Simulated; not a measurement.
# Simulated STM of 1T-PdSTe, 2 layers, AA, part 2 of 4

Wanted: filled- and empty-state images of 1T-PdSTe, 2 layers, AA.

Plane-wave DFT, r2SCAN-D4, built-in PAW (the session's first sound run).

So far. Step 2 (Relaxing the slab): The lattice constant a goes from 3.790 to 3.778 Å.

## Step 3: Band densities for the images

This step: plane-wave DFT, r2SCAN-D4, built-in PAW; Tersoff-Hamann images.

In the Tersoff-Hamann model the current follows the density of the states between the Fermi level and the bias, at the tip's place. That density is a faint tail, so the mesh is dense, empty bands are added and converged tightly, and narrow windows give the spectrum.

The cell differs from the one that the last finished run ended in (c 46.832 → 24.569 Å).

input.yaml reads:

```yaml
crystal:
  lattice:
    - [3.7782517102, 0.0, 0.0]
    - [-1.8891258551, 3.272061963, 0.0]
    - [0.0, 0.0, 24.5687462939]
  atoms:
    - { symbol: Te, position: [0.6666666667, 0.3333333333, 0.3459679993] }
    - { symbol: Pd, position: [0.0, 0.0, 0.4074025535] }
    - { symbol: S, position: [0.3333333333, 0.6666666667, 0.4553360555] }
    - { symbol: Te, position: [0.6666666667, 0.3333333333, 0.5490429377] }
    - { symbol: Pd, position: [0.0, 0.0, 0.6066088785] }
    - { symbol: S, position: [0.3333333333, 0.6666666667, 0.6540320007] }
kpoints:
  mp_grid: { grid: [18, 18, 1] }
hamiltonian:
  xc: r2scan
  dispersion: d4
scf:
  occupations: { method: fermi_dirac, width: 0.05 }
  convergence: { dr2_threshold: 1.0e-09 }
  n_extra_bands: 13
efield:
  axis: 3
  dipole_correction: true
  ramp_position: 0.97
  ramp_width: 0.06
output:
  band_densities:
    - { e_range: [-1.2, 0] }
    - { e_range: [-2.0, 0] }
    - { e_range: [-2.8, 0] }
    - { e_range: [0, 1.2] }
    - { e_range: [0, 2.0] }
    - { e_range: [0, 2.8] }
    - { e_range: [-3.0, -2.8] }
    - { e_range: [-2.8, -2.6] }
    - { e_range: [-2.6, -2.4] }
    - { e_range: [-2.4, -2.2] }
    - { e_range: [-2.2, -2.0] }
    - { e_range: [-2.0, -1.8] }
    - { e_range: [-1.8, -1.6] }
    - { e_range: [-1.6, -1.4] }
    - { e_range: [-1.4, -1.2] }
    - { e_range: [-1.2, -1.0] }
    - { e_range: [-1.0, -0.8] }
    - { e_range: [-0.8, -0.6] }
    - { e_range: [-0.6, -0.4] }
    - { e_range: [-0.4, -0.2] }
    - { e_range: [-0.2, 0.0] }
    - { e_range: [0.0, 0.2] }
    - { e_range: [0.2, 0.4] }
    - { e_range: [0.4, 0.6] }
    - { e_range: [0.6, 0.8] }
    - { e_range: [0.8, 1.0] }
    - { e_range: [1.0, 1.2] }
    - { e_range: [1.2, 1.4] }
    - { e_range: [1.4, 1.6] }
    - { e_range: [1.6, 1.8] }
    - { e_range: [1.8, 2.0] }
    - { e_range: [2.0, 2.2] }
    - { e_range: [2.2, 2.4] }
    - { e_range: [2.4, 2.6] }
    - { e_range: [2.6, 2.8] }
    - { e_range: [2.8, 3.0] }
  band_residual_tolerance: 0.0001
  dos: { projected: true, e_range: [-5, 4] }
  write_potential: true
  write_density: true
  volumetric_format: npy
```

The run is started by

```sh
$ dft run input.yaml --threads 4 --pin off --max-ram 6144MiB --backend cpu --events-out ev --progress --plain --runs-dir out
```

Numbers of over 12 decimals in the logs are rounded to 6 here.

The program printed:

```text
[...]
Crystal: 6 atoms, lattice volume = 303.735 Å³
Basis set: ecut = 500 eV, 7637 PW (Γ), exchange–correlation on 120×120×720 points (64 copies of the dense FFT grid, shifted against one another)
Bands: 53, of which v1, the nominal top of the filled ones, is band 40 counted from 1 (39 counted from 0)
Symmetry: 6 space group operations
[...]
k-points: 37 of 324 (time reversal used)
[...]
SCF iter   1: F=—  HF=-29774.707174 eV  |F-HF|=—  |Δ(HF+E_count)|=         —  Δρ=5.07e-3  dr2=6.32e-2  dr2_τ=6.91e-2  ethr=1.77e-3  p=-0.118 e·Å  D=-7.02e-2 V/Å  ΔV_dip=1.72 eV  dr2_dipole=1.53e-2  V_vac-E_F(+/−)=6.18/4.46 eV  ⟨swp⟩=10.3  Hψ=10286  notcnv=0  defer=80
efield: sawtooth ramp at fractional position 0.9700 (set: `efield.ramp_position`, or a place that a band, a saddle search or an elastic batch's reference lends), width 0.0600; the density the first Hamiltonian is built on has a dipole p = -0.118 e·Å; the dipole correction subtracts the counter field D = -7.02e-2 V/Å, which shifts the + side's vacuum level by +1.72 eV against the − side's; the planar-averaged density in the ramp window peaks in size at 5.9e-6 e/Å³
[...]
SCF iter   2: F=—  HF=-29774.787383 eV  |F-HF|=—  |Δ(HF+E_count)|=   8.02e-2  Δρ=1.57e-3  dr2=3.33e-2  dr2_τ=5.19e-4  ethr=7.90e-5  p=-0.116 e·Å  D=-6.90e-2 V/Å  ΔV_dip=1.70 eV  dr2_dipole=9.46e-3  V_vac-E_F(+/−)=6.29/4.59 eV  ⟨swp⟩=3.6  Hψ=4440  notcnv=0  defer=212
[...]
SCF iter  14: F=-29774.784067 eV  HF=-29774.784067 eV  |F-HF|=6.73e-10  |Δ(HF+E_count)|=  8.73e-11  Δρ=1.13e-7  dr2=4.93e-10  dr2_τ=2.62e-12  ethr=1.00e-12  p=-0.120 e·Å  D=-7.13e-2 V/Å  ΔV_dip=1.75 eV  dr2_dipole=1.64e-10  V_vac-E_F(+/−)=6.24/4.49 eV  ⟨swp⟩=9.9  Hψ=6182  notcnv=0
SCF 1 converged in 14 iterations: F = -29774.784067 eV  dr2 = 4.93e-10
[...]
SCF converged after 14 iterations
[...]
Free energy (F): -29774.784067 eV
[...]
Internal energy: -29774.772654 eV  (E = F + TS)
E sigma→0 (E₀):  -29774.778361 eV
Entropy (-TS):   -0.011413 eV (-1.902 meV/atom)
Fermi energy:    1.674452 eV
Dipole field:    D = -0.071323 V/Å  (p = -0.119719 e·Å, saw-weighted, corrected)
Work function:   Φ+ = 6.2446 eV   Φ− = 4.4923 eV
Levels:          The Fermi level and band energies are counted from a zero that moves with the ramp; work functions are not
[...]
--- Band table (eV; the first three rows and the last of 37) ---
  k-point 0: bands = [... 36 lower, 0.7603, 1.4549, 1.4549, 2.1724, 3.3042, 3.3042, 3.9375, 3.9375, ... 9 higher]
  k-point 1: bands = [... 36 lower, 0.7788, 1.3699, 1.4348, 2.2514, 3.1092, 3.2492, 3.7498, 3.9084, ... 9 higher]
  k-point 2: bands = [... 36 lower, 0.6578, 1.2411, 1.3640, 2.1282, 2.8628, 3.1160, 3.3224, 3.8357, ... 9 higher]
  k-point 36: bands = [... 36 lower, -0.6507, -0.3835, -0.2133, 0.1502, 1.2609, 2.4669, 2.9097, 3.7758, ... 9 higher]
--- Band densities, each state counted as filled ---
  window                                       electrons  max residual (eV)  cut levels
  e_range: [-1.2, 0]                            3.358025             1.5e-6           0
  e_range: [-2, 0]                              7.086420             2.4e-6           0
  e_range: [-2.8, 0]                           11.820988             2.4e-6           0
  e_range: [0, 1.2]                             3.685185             6.2e-6           0
  e_range: [0, 2]                               7.469136             6.2e-6           0
  e_range: [0, 2.8]                             7.993827             3.0e-5           0
  e_range: [-3, -2.8]                           1.222222             1.0e-6           0
  e_range: [-2.8, -2.6]                         1.611111             1.9e-6           0
  e_range: [-2.6, -2.4]                         0.907407             1.0e-6           0
  e_range: [-2.4, -2.2]                         1.129630             1.3e-6           0
  e_range: [-2.2, -2]                           1.086420             1.1e-6           0
  e_range: [-2, -1.8]                           0.604938             1.4e-6           0
  e_range: [-1.8, -1.6]                         1.148148             2.4e-6           0
  e_range: [-1.6, -1.4]                         1.160494             2.1e-6           0
  e_range: [-1.4, -1.2]                         0.814815             1.6e-6           0
  e_range: [-1.2, -1]                           0.759259             1.4e-6           0
  e_range: [-1, -0.8]                           0.574074             1.4e-6           0
  e_range: [-0.8, -0.6]                         0.518519             9.2e-7           0
  e_range: [-0.6, -0.4]                         0.567901             1.2e-6           0
  e_range: [-0.4, -0.2]                         0.604938             1.5e-6           0
  e_range: [-0.2, 0]                            0.333333             1.0e-6           0
  e_range: [0, 0.2]                             0.259259             1.5e-6           0
  e_range: [0.2, 0.4]                           0.925926             2.2e-6           0
  e_range: [0.4, 0.6]                           0.450617             3.7e-6           0
  e_range: [0.6, 0.8]                           0.845679             1.4e-6           0
  e_range: [0.8, 1]                             0.851852             6.2e-6           0
  e_range: [1, 1.2]                             0.351852             2.7e-6           0
  e_range: [1.2, 1.4]                           0.530864             1.8e-6           0
  e_range: [1.4, 1.6]                           0.962963             5.3e-6           0
  e_range: [1.6, 1.8]                           0.882716             2.6e-6           0
  e_range: [1.8, 2]                             1.407407             3.7e-6           0
  e_range: [2, 2.2]                             0.475309             3.0e-5           0
  e_range: [2.2, 2.4]                           0.049383             1.2e-5           0
  e_range: [2.4, 2.6]                           0.000000                  -           0
  e_range: [2.6, 2.8]                           0.000000                  -           0
  e_range: [2.8, 3]                             0.000000                  -           0
```

Wall time 46 s (4 threads of Arm Neoverse V2, shared host); peak memory 1.7 GiB.

This step gave:

```
energy at zero smearing        : -29774.7784 eV
work function, upper face      : 6.245 eV
work function, lower face      : 4.492 eV
dipole along the normal        : -0.1197 e·Å
decay constant at -1.2 V       : 1.403 Å⁻¹
decay constant at -2 V         : 1.438 Å⁻¹
decay constant at -2.8 V       : 1.449 Å⁻¹
decay constant at +1.2 V       : 1.328 Å⁻¹
decay constant at +2 V         : 1.307 Å⁻¹
decay constant at +2.8 V       : 1.309 Å⁻¹
step between the vacuum levels : 1.752 eV
```

Tip height over the top atom over a1 and a2. Constant current at the density 4.489e-04 e/Å^3, sample bias +2 V.

Values in Å, 12 rows by 16 columns, each cell a mean:
```
2.26 2.31 2.38 2.45 2.51 2.56 2.59 2.60 2.60 2.58 2.54 2.49 2.42 2.35 2.29 2.25
2.33 2.40 2.48 2.55 2.60 2.64 2.66 2.66 2.65 2.61 2.56 2.50 2.43 2.35 2.30 2.29
2.42 2.50 2.57 2.63 2.67 2.69 2.70 2.69 2.67 2.62 2.56 2.49 2.41 2.35 2.33 2.35
2.49 2.57 2.63 2.67 2.71 2.72 2.72 2.70 2.66 2.61 2.54 2.46 2.39 2.35 2.36 2.41
2.54 2.61 2.66 2.69 2.71 2.71 2.70 2.67 2.62 2.56 2.48 2.41 2.36 2.35 2.40 2.46
2.56 2.62 2.66 2.68 2.69 2.68 2.66 2.62 2.56 2.49 2.42 2.36 2.34 2.36 2.42 2.49
2.55 2.60 2.62 2.64 2.63 2.61 2.58 2.53 2.47 2.40 2.34 2.31 2.32 2.36 2.43 2.49
2.52 2.55 2.56 2.57 2.55 2.53 2.49 2.44 2.38 2.33 2.30 2.29 2.32 2.36 2.42 2.47
2.45 2.47 2.47 2.47 2.45 2.42 2.39 2.36 2.33 2.30 2.30 2.30 2.33 2.36 2.39 2.42
2.37 2.38 2.37 2.37 2.36 2.36 2.35 2.35 2.35 2.35 2.35 2.35 2.35 2.35 2.36 2.36
2.29 2.29 2.30 2.32 2.34 2.37 2.40 2.42 2.43 2.43 2.42 2.40 2.38 2.35 2.32 2.30
2.24 2.26 2.30 2.35 2.41 2.45 2.49 2.51 2.52 2.51 2.49 2.45 2.40 2.35 2.30 2.25
```
Columns: a1 from 0 to 0.967; rows upwards: a2 from 0 to 0.967.

Tip height over the top atom over a1 and a2. Constant current at the density 8.727e-06 e/Å^3, sample bias +2 V.

Ten even steps from '0' (3.92 Å) to '9' (4.11 Å), each cell a mean:
```
111122334555666666554433221110
111233445666777766655443221111
122344566777888777665443221111
223455677888888887665443221111
234556788899999887665433221112
345567889999999887655432211122
445678899999999877654332211223
456778999999998876544322111233
556788999999988765443211112234
566788999998877654332111112234
566788888888776543321110112234
556777888777655432210000112234
556677777665544321100000012234
455666666554432211000000112234
444555554443321100000000112233
334444443332211000000000112223
333333332222111000000001112222
222222222211111111111111111222
111111111111111111111111111111
111111112222222333222222211111
111111122233334444333332221111
001112223344445555444332221110
```
Columns: a1 from 0 to 0.967; rows upwards: a2 from 0 to 0.967.

Tip height over the top atom over a1 and a2. Constant current at the density 5.645e-06 e/Å^3, sample bias -1.2 V.

Ten even steps from '_' (3.88 Å) to '@' (4.12 Å), each cell a mean:
```
______....::--====++++****************++++==----::....______
____..::::--==++++****##############****++==----::....______
....::----==++****####%%%%%%%%%%####****++====--::....______
::::--==++++**####%%%%%%@@@@%%%%%%####**++==----::..........
::--==++****##%%%%@@@@@@@@@@@@%%%%####**++==----::........::
--==++****##%%%%@@@@@@@@@@@@@@%%%%##****++==----::::..::::--
==++****##%%%%@@@@@@@@@@@@@@@@%%%%##**++====--::::::::::----
++++**##%%%%@@@@@@@@@@@@@@@@%%%%##****++==----::::::::----==
++**####%%%%@@@@@@@@@@@@@@%%%%####**++====----::::::----====
++**####%%%%@@@@@@@@@@@@%%%%####**++====----::::::::----==++
****####%%%%%%%%%%%%%%%%####****++====----::::::::----====++
****######%%%%%%%%######****++++====----::::::::::----====++
++******############****++++====----::::::::::::::----====++
++++++**************++++======----::::::::::::::::------====
====++++++++++++++======------::::::::::::::::::::------====
--================----------::::::::::::::::::::::::--------
------------------::::::::::::::::::::::::::::::::::::::::--
::::::::::::::::::::::::::::::::::::::::::::::::::::::::::::
................::::::::::------------------::::::::::......
__________......::::::------============------::::::......__
__________....::::----========++++++======----::::......____
________....::::--====++++++++++++++++++====----::....______
```
Columns: a1 from 0 to 0.967; rows upwards: a2 from 0 to 0.967.

Tip height over the top atom over a1 and a2. Constant current at the density 5.272e-04 e/Å^3, sample bias -2 V.

Ten even steps from '_' (1.96 Å) to '@' (2.79 Å), each cell a mean:
```
____..::--====++****####################****++==----::..____
....::--==++++**######%%%%%%%%%%%%%%####****++====--::..____
::::--==++****####%%%%%%%%%%%%%%%%%%######**++====--::......
--==++++**####%%%%%%@@@@@@@@@@@@%%%%%%####**++==----::::::::
==++++**####%%%%@@@@@@@@@@@@@@@@%%%%%%##****++==----::::::--
++****##%%%%%%@@@@@@@@@@@@@@@@@@%%%%%%##****++==----::----==
++**####%%%%@@@@@@@@@@@@@@@@@@@@%%%%####**++====--------==++
**####%%%%@@@@@@@@@@@@@@@@@@@@%%%%####**++++==--------====++
**##%%%%%%@@@@@@@@@@@@@@@@@@%%%%%%##****++==--------====++**
####%%%%%%@@@@@@@@@@@@@@@@%%%%####****++====--------==++++**
####%%%%%%@@@@@@@@@@@@%%%%%%####****++====----------==++++**
####%%%%%%%%%%%%%%%%%%%%######**++++==------::----====++****
**######%%%%%%%%%%%%######****++++==----::::::----====++++**
****##################****++++====----::::::::----====++++**
********************++++++====----::::::::::::------====++++
++++++++++++++++++++======--------::::::::::::------======++
====================------------------------------------====
------------------------------------------------------------
::::::::::::::::::--------==================--------::::::::
............::::----======++++++++++++++++====------::::....
________..::::----==++++++************++++++====----::....__
______..::::--====++********######********++++==----::..____
```
Columns: a1 from 0 to 0.967; rows upwards: a2 from 0 to 0.967.

Density over a1 and a2. Constant height 4 Å over the top atom, sample bias +2.8 V.

Ten even steps from '0' (0.73 × 1e-5 e/Å³) to '9' (1.18 × 1e-5 e/Å³), each cell a mean:
```
000111223444555555443322110000
001122334556666665544322110000
011223455667777766554332110000
112344567788888776654332111001
123445678889998876654322111111
234456788999998876544321111111
334567889999998876543221111112
345678899999988765433211111122
445678899999887654332111111123
456678899988776543321110011223
456677888887665433211000011223
455667777766544322100000011223
445566666655433211000000011223
344555555443322110000000011223
333444443332211100000000011122
223333332221110000000000011122
222222222111100000000000011111
111111111111110000000001111111
111111111111111111111111111111
000000011111122222222111111000
000000111222233333322221111000
000001122233344444333222110000
```
Columns: a1 from 0 to 0.967; rows upwards: a2 from 0 to 0.967.

Local density of states 4 A over the top atom against energy, zero at the Fermi level; values in e/(Å³ eV):

```
energy (eV)  mean over the cell  over S (atom 6)  over Pd (atom 5)  over Te (atom 4)
      -2.90              1.2e-7           2.2e-7            1.0e-7            6.0e-8
      -2.70              2.7e-7           4.2e-7            2.3e-7            1.6e-7
      -2.50              2.1e-7           3.2e-7            2.1e-7            9.6e-8
      -2.30              3.1e-7           5.4e-7            2.3e-7            1.8e-7
      -1.90              3.1e-7           5.7e-7            2.1e-7            1.7e-7
      -1.70              9.2e-7           1.9e-6            3.7e-7            5.7e-7
      -1.50              2.3e-6           4.8e-6            8.4e-7            1.5e-6
      -1.30              1.8e-6           3.4e-6            9.5e-7            1.2e-6
      -1.10              2.6e-6           4.7e-6            1.4e-6            2.0e-6
      -0.90              3.6e-6           5.3e-6            2.6e-6            3.1e-6
      -0.50              8.8e-6           1.2e-5            7.4e-6            7.7e-6
      -0.30              6.4e-6           9.3e-6            4.7e-6            5.4e-6
      -0.10              3.6e-6           4.9e-6            2.9e-6            3.2e-6
       0.10              1.7e-6           2.4e-6            1.4e-6            1.6e-6
       0.30              3.5e-6           4.9e-6            2.8e-6            3.0e-6
       0.50              2.9e-6           4.0e-6            2.6e-6            2.4e-6
       0.90              3.0e-6           3.8e-6            2.5e-6            2.6e-6
       1.10              1.3e-6           1.3e-6            1.2e-6            1.3e-6
       1.30              5.3e-6           8.0e-6            3.5e-6            4.7e-6
       1.50              1.2e-5           1.4e-5            1.1e-5            1.1e-5
       1.70              9.0e-6           1.3e-5            8.5e-6            5.6e-6
       1.90              3.0e-6           4.2e-6            2.1e-6            2.3e-6
       2.30              1.7e-9          1.4e-16           4.9e-17           7.2e-17
       2.50                   0                0                 0                 0
       2.70                   0                0                 0                 0
       2.90                   0                0                 0                 0
```

States from -2.8 to 0 eV. The planar mean of the window's density by height over the top atom:

| height over the top atom (Å) | planar mean of the window's density (e/Å³) |
| --- | --- |
| 1.50 | 0.0113 |
| 1.75 | 0.00541 |
| 2.00 | 0.00257 |
| 2.25 | 0.00121 |
| 2.50 | 5.7e-4 |
| 2.75 | 2.7e-4 |
| 3.00 | 1.3e-4 |
| 3.25 | 6.2e-5 |
| 3.50 | 3.0e-5 |
| 3.75 | 1.4e-5 |
| 4.00 | 7.0e-6 |
| 4.25 | 3.4e-6 |
| 4.50 | 1.7e-6 |
| 4.75 | 8.1e-7 |
| 5.00 | 4.0e-7 |
| 5.25 | 1.9e-7 |
| 5.50 | 9.6e-8 |
| 5.75 | 4.7e-8 |
| 6.00 | 2.4e-8 |
| 6.25 | 1.2e-8 |
| 6.50 | 5.8e-9 |
| 6.75 | 2.9e-9 |
| 7.00 | 1.5e-9 |

Projected DOS per atom over height of the atomic layer and energy from the Fermi level. Layers: Te Pd S Te Pd S from below.

Ten even steps from '0' (0.00 states/eV) to '9' (3.52 states/eV), each cell a mean:
```
000000
000000
000000
000000
000211
101523
100211
422101
211000
110000
100103
000102
102113
212223
212112
232222
342251
171050
040081
192192
141121
252152
```
Columns: height of the atomic layer (Å) from 8.5 to 16.1 (not evenly spaced); rows upwards: energy from the Fermi level (eV) from -4.97 to 3.92.

Band density in the ca plane at fractional y = 0.000, with atoms of Pd within 0.2 Å of it.

Values in Å⁻³, 6 rows by 16 columns, each cell a mean:
```
0.00 0.00 0.00 0.00 0.00 0.00 0.00 0.00 0.08 0.06 0.00 0.00 0.01 0.14 0.07 0.01
0.00 0.00 0.00 0.00 0.00 0.00 0.01 0.02 0.01 0.01 0.01 0.01 0.02 0.03 0.02 0.02
0.00 0.00 0.00 0.00 0.00 0.00 0.02 0.03 0.01 0.01 0.02 0.02 0.03 0.01 0.03 0.03
0.00 0.00 0.00 0.00 0.00 0.00 0.01 0.03 0.01 0.01 0.01 0.02 0.03 0.02 0.03 0.03
0.00 0.00 0.00 0.00 0.00 0.00 0.01 0.01 0.02 0.02 0.01 0.01 0.02 0.05 0.03 0.01
0.00 0.00 0.00 0.00 0.00 0.00 0.00 0.00 0.10 0.07 0.00 0.00 0.01 0.20 0.09 0.01
```
Columns run along c (16.0 Å, from fractional 0.05 to 0.70 of the cell), rows up along a (3.8 Å). Atoms in or near the plane, at fractional coordinates: Pd at (0.41, 0.00), Pd at (0.61, 0.00).

Band density in the ca plane at fractional y = 0.000, with atoms of Pd within 0.2 Å of it.

Values in Å⁻³, 6 rows by 16 columns, each cell a mean:
```
0.00 0.00 0.00 0.00 0.00 0.00 0.01 0.01 0.21 0.14 0.01 0.01 0.02 0.36 0.18 0.01
0.00 0.00 0.00 0.00 0.00 0.00 0.02 0.03 0.04 0.04 0.02 0.02 0.04 0.06 0.05 0.03
0.00 0.00 0.00 0.00 0.00 0.01 0.04 0.06 0.02 0.03 0.04 0.04 0.06 0.03 0.06 0.06
0.00 0.00 0.00 0.00 0.00 0.01 0.03 0.05 0.03 0.03 0.04 0.03 0.06 0.03 0.06 0.05
0.00 0.00 0.00 0.00 0.00 0.00 0.01 0.03 0.07 0.06 0.02 0.01 0.03 0.12 0.07 0.02
0.00 0.00 0.00 0.00 0.00 0.00 0.00 0.01 0.26 0.17 0.01 0.01 0.03 0.48 0.24 0.01
```
Columns run along c (16.0 Å, from fractional 0.05 to 0.70 of the cell), rows up along a (3.8 Å). Atoms in or near the plane, at fractional coordinates: Pd at (0.41, 0.00), Pd at (0.61, 0.00).

[end of part 2 of 4]

[Logs are printed without paths, hosts, clocks, repeated set-up lines and the standing remarks that a program may print on its own settings, such as how far it seeks lower states.]

[Hosts, paths, dates, database ids (printed as entryN), source tags and the programs' standing remarks are cut or masked in the printed files.]
